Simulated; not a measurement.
## H6PbCI3N (CH3NH3PbI3): the gap up the ladder of methods

Wanted: a ladder of band gaps for H6PbCI3N (CH3NH3PbI3), from density functionals to G0W0.

Calculated with an electronic-structure code; density functionals, hybrids and G0W0, plane waves, PAW.

Most raw output is cut from this account.

The structure was built from a prototype and need not be the compound's stable phase.

In doubt: masses and optical values from hybrid runs of this build are listed as unsure (step 7), which bears on the screening that GW takes from such a start.

### Step 1. Starting point

The cell holds 12 atoms: 1 C, 1 N, 6 H, 1 Pb and 3 I. Its edges and angles: a = 6.201 Å, b = 6.271 Å, c = 6.109 Å, α = 90.1°, β = 89.9°, γ = 89.6°.

Structure file:

```cif
data_structure
_symmetry_space_group_name_H-M 'P 1'
_symmetry_Int_Tables_number 1
_cell_length_a 6.2012
_cell_length_b 6.2710
_cell_length_c 6.1090
_cell_angle_alpha 90.053
_cell_angle_beta 89.940
_cell_angle_gamma 89.605
_cell_volume 237.56
loop_
_atom_site_label
_atom_site_type_symbol
_atom_site_fract_x
_atom_site_fract_y
_atom_site_fract_z
_atom_site_occupancy
C1 C 0.91121 0.95767 0.99970 1
N2 N 0.12635 0.05795 0.00027 1
H3 H 0.93240 0.78361 0.99837 1
H4 H 0.21622 0.01515 0.86178 1
H5 H 0.82341 0.00907 0.85251 1
H6 H 0.11895 0.22377 0.00125 1
H7 H 0.82335 0.00725 0.14777 1
H8 H 0.21601 0.01389 0.13819 1
Pb9 Pb 0.48848 0.48611 0.49993 1
I10 I 0.42224 0.54296 0.99997 1
I11 I 0.43835 0.98405 0.50015 1
I12 I 0.97355 0.41777 0.49982 1
```

The structure was relaxed with PBEsol-D3(BJ). The runs that relaxed it are not among those shown. Spin-orbit coupling is left out unless a step names it. The default PAW set here is soft_2. Its files were made with PBE.

### Step 2. PBEsol on the 4×4×4 mesh

Levels along a band path and on the mesh show where this functional puts the band edges.

This step: DFT, PBEsol, plane waves, PAW.

Input file input.yaml:

```yaml
crystal:
  lattice:
    - [6.2011612532, 0.0214916833, 0.0032272617]
    - [0.0214916833, 6.2709941061, -0.0028709233]
    - [0.0032272617, -0.0028709233, 6.1090437724]
  atoms:
    - { symbol: C, position: [0.9112110935, 0.9576718953, 0.9996988103] }
    - { symbol: "N", position: [0.126346717, 0.0579547956, 0.0002658709] }
    - { symbol: H, position: [0.9323985377, 0.783606171, 0.9983685453] }
    - { symbol: H, position: [0.2162203099, 1.015149571, 0.8617758637] }
    - { symbol: H, position: [0.823409493, 0.0090650962, 0.8525145161] }
    - { symbol: H, position: [0.118950993, 0.2237687831, 0.0012519658] }
    - { symbol: H, position: [0.8233506839, 0.0072511031, 0.1477688963] }
    - { symbol: H, position: [0.2160093061, 1.0138886177, 0.1381943464] }
    - { symbol: Pb, position: [0.4884799531, 0.4861077303, 0.4999309968] }
    - { symbol: I, position: [0.4222418864, 0.5429610874, -2.66964e-05] }
    - { symbol: I, position: [0.4383537462, -0.0159519279, 0.5001482389] }
    - { symbol: I, position: [-0.0264469183, 0.4177691413, 0.4998244199] }
kpoints:
  mp_grid: { grid: [4, 4, 4] }
  band_path:
    path:
      - [[0.0, 0.0, 0.0], [0.5, 0.0, 0.0], [0.5, 0.5, 0.0], [0.0, 0.0, 0.0], [0.5, 0.5, 0.5], [0.5, 0.0, 0.0]]
      - [[0.5, 0.5, 0.0], [0.5, 0.5, 0.5]]
    npoints: 10
hamiltonian:
  xc: pbesol
scf:
  occupations: { method: fermi_dirac, width: 0.02 }
  n_extra_bands: 8
output:
  eigenvalues: true
  write_density: true
  write_potential: true
  elf: true
  volumetric_format: npy
```

Started as:

```bash
$ dft run input.yaml --threads 3 --pin off --max-ram 92160MiB --backend cuda --events-out ev --progress --plain --runs-dir out --devices 1 --max-vram 13GiB  # rebuilt from the run's record
```

Run time: 8.2 s. Hardware: 1 × NVIDIA H100 80GB HBM3 (shared by 6 runs) with 3 threads of AMD EPYC 7R13 (Zen 3), shared host; peak memory 1.1 GiB.

Numbers from this step:

- filled bands: 40
- gap: 1.669 eV
- valence top at: R
- conduction bottom at: R
- least direct gap: 1.669 eV

Over mesh and path the gap is 1.669 eV, direct, at k = (0.500, 0.500, 0.500).

### Step 3. PBEsol+SOC on the 4×4×4 mesh

This run has two-component orbitals with spin-orbit coupling.

This step: DFT, PBEsol with spin-orbit coupling, plane waves, PAW.

input.yaml: that of step 2 with these lines changed.

```diff
@@ -21,6 +21,4 @@
   band_path:
-    path:
-      - [[0.0, 0.0, 0.0], [0.5, 0.0, 0.0], [0.5, 0.5, 0.0], [0.0, 0.0, 0.0], [0.5, 0.5, 0.5], [0.5, 0.0, 0.0]]
-      - [[0.5, 0.5, 0.0], [0.5, 0.5, 0.5]]
-    npoints: 10
+    path: [[0.0, 0.0, 0.0], [0.5, 0.0, 0.0], [0.5, 0.5, 0.0], [0.5, 0.5, 0.5]]
+    npoints: 1
 hamiltonian:
@@ -28,4 +26,7 @@
 scf:
-  occupations: { method: fermi_dirac, width: 0.02 }
-  n_extra_bands: 8
+  occupations: { method: fixed }
+  n_extra_bands: 16
+magnetization:
+  noncollinear: true
+  spin_orbit: true
 output:
```

Run time: 13 s. Hardware: 1 × NVIDIA H100 80GB HBM3 (shared by 6 runs) with 3 threads; peak memory 1.6 GiB; 29 s of CPU time.

Numbers from this step:

* gap: 0.7391 eV
* valence top at: R
* conduction bottom at: R
* least direct gap: 0.7391 eV

Over mesh and listed points the gap is 0.739 eV, direct, at k = (0.500, 0.500, 0.500). PBEsol+SOC against PBEsol: 0.739 − 1.669 = −0.930 eV, with the same mesh, set of files (read in its fully relativistic form for the spin-orbit run) and cutoff, and both edges at the same k points. The spin-orbit run sees mesh and listed points alone, so its gap is an upper bound: the coupling can move an edge off these points, the more so as this crystal has no centre of inversion, and the change over the zone, its sign included where it is small, is not known.

### Step 4. HSE06 on the 2×2×2 mesh

HSE06 mixes in a quarter of exact exchange at short range.

This step: DFT, HSE06, plane waves, PAW.

input.yaml: that of step 3 with these lines changed.

```diff
@@ -19,3 +19,3 @@
 kpoints:
-  mp_grid: { grid: [4, 4, 4] }
+  mp_grid: { grid: [2, 2, 2] }
   band_path:
@@ -24,14 +24,7 @@
 hamiltonian:
-  xc: pbesol
+  xc: hse06
 scf:
   occupations: { method: fixed }
-  n_extra_bands: 16
-magnetization:
-  noncollinear: true
-  spin_orbit: true
+  n_extra_bands: 8
 output:
   eigenvalues: true
-  write_density: true
-  write_potential: true
-  elf: true
-  volumetric_format: npy
```

Run time: 19 s. Hardware: 1 × NVIDIA H100 80GB HBM3 (shared by 6 runs) with 3 threads; peak memory 1.3 GiB; 28 s of CPU time.

This step gave:

```
gap                     : 2.270 eV
valence top at          : R
conduction bottom at    : R
least direct gap        : 2.270 eV
exact-exchange fraction : 0.25
```

Over mesh and listed points the gap is 2.270 eV, direct, at k = (0.500, 0.500, 0.500). HSE06 against PBEsol: 2.270 − 1.669 = +0.601 eV. The runs also differ in mesh (4×4×4 and 2×2×2), so how much of this comes from the functional alone is not known.

### Step 5. HSE06+SOC on the 2×2×2 mesh

This step: DFT, HSE06 with spin-orbit coupling, plane waves, PAW.

input.yaml: that of step 4 with these lines changed.

```diff
@@ -27,3 +27,6 @@
   occupations: { method: fixed }
-  n_extra_bands: 8
+  n_extra_bands: 16
+magnetization:
+  noncollinear: true
+  spin_orbit: true
 output:
```

Wall time 50 s (1 × NVIDIA H100 80GB HBM3 (shared by 6 runs) with 3 threads); peak memory 1.9 GiB.

This step gave:

```
gap                     : 1.201 eV
valence top at          : R
conduction bottom at    : R
least direct gap        : 1.201 eV
exact-exchange fraction : 0.25
```

Over mesh and listed points the gap is 1.201 eV, direct, at k = (0.500, 0.500, 0.500). HSE06+SOC against HSE06: 1.201 − 2.270 = −1.069 eV, with the same mesh, set of files (read in its fully relativistic form for the spin-orbit run) and cutoff, and both edges at the same k points. The spin-orbit run sees mesh and listed points alone, so its gap is an upper bound: the coupling can move an edge off these points, the more so as this crystal has no centre of inversion, and the change over the zone, its sign included where it is small, is not known.

### Step 6. G0W0@PBEsol, 4×4×4 mesh, 799 empty bands, screening to 130 eV

G0W0 replaces the xc potential by a self-energy built once from the orbitals of the start. Levels are corrected in the window of bands that the input names, at points of the mesh.

This step: G0W0 on PBEsol, plane waves, PAW.

input.yaml: that of step 5 with these lines changed.

```diff
@@ -19,15 +19,12 @@
 kpoints:
-  mp_grid: { grid: [2, 2, 2] }
-  band_path:
-    path: [[0.0, 0.0, 0.0], [0.5, 0.0, 0.0], [0.5, 0.5, 0.0], [0.5, 0.5, 0.5]]
-    npoints: 1
+  mp_grid: { grid: [4, 4, 4] }
 hamiltonian:
-  xc: hse06
+  xc: pbesol
 scf:
   occupations: { method: fixed }
-  n_extra_bands: 16
-magnetization:
-  noncollinear: true
-  spin_orbit: true
-output:
-  eigenvalues: true
+gw:
+  n_empty_bands: 799
+  ecut_chi: 130.0
+  qp_bands: [v4, c4]
+  qp_kpoints: band_edges
+  screening: { model: contour_deformation }
```

It took 6 min on 1 × NVIDIA H100 80GB HBM3 (shared by 6 runs) with 3 threads; peak memory 7.5 GiB; 9.7 min of CPU time.

This step gave:

```
bands summed                                    : 839
RPA ε∞ on this mesh (eigenvalues)               : 6.554, 6.558, 6.834
plane waves in the screening matrix             : 783
G0W0 gap over the corrected points              : 2.483 eV
k of the valence top                            : -0.5, -0.5, -0.5
k of the conduction bottom                      : -0.5, -0.5, -0.5
starting gap on the mesh                        : 1.669 eV
Z at the valence top                            : 0.7686
Z at the conduction bottom                      : 0.7795
least direct G0W0 gap over the corrected points : 2.483 eV
```

Over 21 of 36 irreducible mesh points the G0W0 gap is 2.483 eV, direct, at k = (-0.500, -0.500, -0.500). The PBEsol gap of this run on the mesh is 1.669 eV. The two states that bound the G0W0 gap lie that far apart at the start, so the correction of the gap is 2.483 − 1.669 = +0.814 eV.

### Step 7. G0W0@HSE06, 4×4×4 mesh, 371 empty bands, screening to 78 eV

This step: G0W0 on HSE06, plane waves, PAW.

input.yaml: that of step 6 with these lines changed.

```diff
@@ -21,3 +21,3 @@
 hamiltonian:
-  xc: pbesol
+  xc: hse06
 scf:
@@ -25,4 +25,4 @@
 gw:
-  n_empty_bands: 799
-  ecut_chi: 130.0
+  n_empty_bands: 371
+  ecut_chi: 78
   qp_bands: [v4, c4]
```

Run time: 6.8 min. Hardware: 1 × NVIDIA H100 80GB HBM3 (shared by 6 runs) with 3 threads; peak memory 4.1 GiB; 9.2 min of CPU time.

This step gave:

* bands summed: 411
* RPA ε∞ on this mesh (eigenvalues): 4.917, 4.966, 5.117
* plane waves in the screening matrix: 375
* G0W0 gap over the corrected points: 2.704 eV
* k of the valence top: -0.5, -0.5, -0.5
* k of the conduction bottom: -0.5, -0.5, -0.5
* starting gap on the mesh: 2.206 eV
* Z at the valence top: 0.8003
* Z at the conduction bottom: 0.8069
* least direct G0W0 gap over the corrected points: 2.704 eV

Over 19 of 36 irreducible mesh points the G0W0 gap is 2.704 eV, direct, at k = (-0.500, -0.500, -0.500). The HSE06 gap of this run on the mesh is 2.206 eV. The two states that bound the G0W0 gap lie that far apart at the start, so the correction of the gap is 2.704 − 2.206 = +0.498 eV. G0W0@HSE06 against G0W0@PBEsol with 839 bands: 2.704 − 2.483 = +0.221 eV. The runs also differ in empty bands (799 and 371) and screening cutoff (eV) (130.0 and 78), so how much of this comes from the start alone is not known.

### Step 8. All levels together

Each gap is the least one over the points named; times are wall times on shared hosts, not benchmarks. A G0W0 time includes the run's own self-consistent start. Runs with listed points see these and the mesh alone, so an edge that moves elsewhere is missed. Rows marked * are further runs, not shown as steps, whose inputs differ from the G0W0 step on the same start in the columns given; solver thresholds can differ too. Symmetry makes (0.500, 0.500, 0.500) and (-0.500, -0.500, -0.500) one point.

| level | mesh | files, cutoff | bands summed, screening | points | gap (eV) | valence top | conduction bottom | least direct gap (eV) | time |
| --- | --- | --- | --- | --- | --- | --- | --- | --- | --- |
| PBEsol | 4×4×4 | soft_2 PAW, 420 eV | - | mesh and path | 1.669 | (0.500, 0.500, 0.500) | (0.500, 0.500, 0.500) | 1.669 | 8.2 s |
| PBEsol+SOC | 4×4×4 | soft_2 PAW, 420 eV | - | mesh and listed points | 0.739 | (0.500, 0.500, 0.500) | (0.500, 0.500, 0.500) | 0.739 | 13 s |
| HSE06 | 2×2×2 | soft_2 PAW, 420 eV | - | mesh and listed points | 2.270 | (0.500, 0.500, 0.500) | (0.500, 0.500, 0.500) | 2.270 | 19 s |
| HSE06+SOC | 2×2×2 | soft_2 PAW, 420 eV | - | mesh and listed points | 1.201 | (0.500, 0.500, 0.500) | (0.500, 0.500, 0.500) | 1.201 | 50 s |
| G0W0@PBEsol* | 4×4×4 | soft_2 PAW, 420 eV | 242, 52 eV | 21 of 36 irreducible mesh points | 2.317 | (-0.500, -0.500, -0.500) | (-0.500, -0.500, -0.500) | 2.317 | 98 s |
| G0W0@PBEsol | 4×4×4 | soft_2 PAW, 420 eV | 839, 130 eV | 21 of 36 irreducible mesh points | 2.483 | (-0.500, -0.500, -0.500) | (-0.500, -0.500, -0.500) | 2.483 | 6 min |
| G0W0@HSE06 | 4×4×4 | soft_2 PAW, 420 eV | 411, 78 eV | 19 of 36 irreducible mesh points | 2.704 | (-0.500, -0.500, -0.500) | (-0.500, -0.500, -0.500) | 2.704 | 6.8 min |

### Step 9. What came out

```
PBEsol, over mesh and path                                            : 1.669 eV
PBEsol+SOC, over mesh and listed points                               : 0.739 eV
HSE06, over mesh and listed points                                    : 2.270 eV
HSE06+SOC, over mesh and listed points                                : 1.201 eV
G0W0@PBEsol (839 bands, 4×4×4), over 21 of 36 irreducible mesh points : 2.483 eV
G0W0@HSE06, over 19 of 36 irreducible mesh points                     : 2.704 eV
known limits                                                          : finite bands, screening cutoff and k mesh; no spin-orbit coupling in G0W0
```

What this shows: The rows run from 0.739 eV (PBEsol+SOC) to 2.704 eV (G0W0@HSE06). They differ in mesh, bands and screening cutoff of G0W0 and the points over which the gap was sought as well as in level, so only pairs that share these are like for like. PBEsol+SOC against PBEsol: 0.739 − 1.669 = −0.930 eV, with the same mesh, set of files (read in its fully relativistic form for the spin-orbit run) and cutoff, and both edges at the same k points. The spin-orbit run sees mesh and listed points alone, so its gap is an upper bound: the coupling can move an edge off these points, the more so as this crystal has no centre of inversion, and the change over the zone, its sign included where it is small, is not known. HSE06+SOC against HSE06: 1.201 − 2.270 = −1.069 eV, with the same mesh, set of files (read in its fully relativistic form for the spin-orbit run) and cutoff, and both edges at the same k points. The spin-orbit run sees mesh and listed points alone, so its gap is an upper bound: the coupling can move an edge off these points, the more so as this crystal has no centre of inversion, and the change over the zone, its sign included where it is small, is not known. G0W0@PBEsol (839 bands, 4×4×4) moves the gap of its own start on the mesh by 2.483 − 1.669 = +0.814 eV, between the same two levels. Both edges that PBEsol shows over mesh and path lie at k points where levels were corrected. Levels at other points were not corrected, so a lower G0W0 gap elsewhere in the zone is not ruled out. G0W0@HSE06 moves the gap of its own start on the mesh by 2.704 − 2.206 = +0.498 eV, between the same two levels. Both edges that HSE06 shows over mesh and listed points lie at k points where levels were corrected. Levels at other points were not corrected, so a lower G0W0 gap elsewhere in the zone is not ruled out. What spin-orbit coupling does to the G0W0 levels was not computed, so no sum with the G0W0 gap is formed. For G0W0@PBEsol: from 242 bands and 52 eV to 839 bands and 130 eV the gap moves by 2.483 − 2.317 = +0.166 eV; bands and screening cutoff rise together, so their parts are not told apart. Two runs can't test a law of convergence, so the limit is not known. The other G0W0 rows are shown at one basis each (411 bands), so their distance from the limit is not known here. The G0W0 runs are scalar-relativistic. No pair of G0W0 runs that differ in the mesh alone is shown (4×4×4 is a supercell whose nearest images lie 24 Å apart), so the error from the mesh is not known here. G0W0 is shown with one set of atomic data (soft_2 PAW), so the error from the files is not known here.

[Paths, hosts, dates, memory and timing lines, banners, echoed tables and standing remarks are left out of the program output.]

[Logs are printed without paths, hosts, clocks, repeated set-up lines and the standing remarks that a program may print on its own settings, such as how far it seeks lower states.]

[Runs of the session that timed out or met a known fault of the program may be left out.]

[Cells called generated may have been cut or substituted from an entry of the Crystallography Open Database or the Materials Project.]

[Hosts, paths, dates, database ids (printed as entryN), source tags and the programs' standing remarks are cut or masked in the printed files.]

[Where an RPA ε∞ is given, it is that of the G0W0 mesh and is not shown converged in it. Names of k-points follow the symmetry that the program found, which can be lower than the space group named. Band edges on a path are those of the sampled points; other points can move an edge, and change direct to indirect where valleys lie close.]

[Hybrid gaps are those of their k-mesh and are not shown converged in it.]
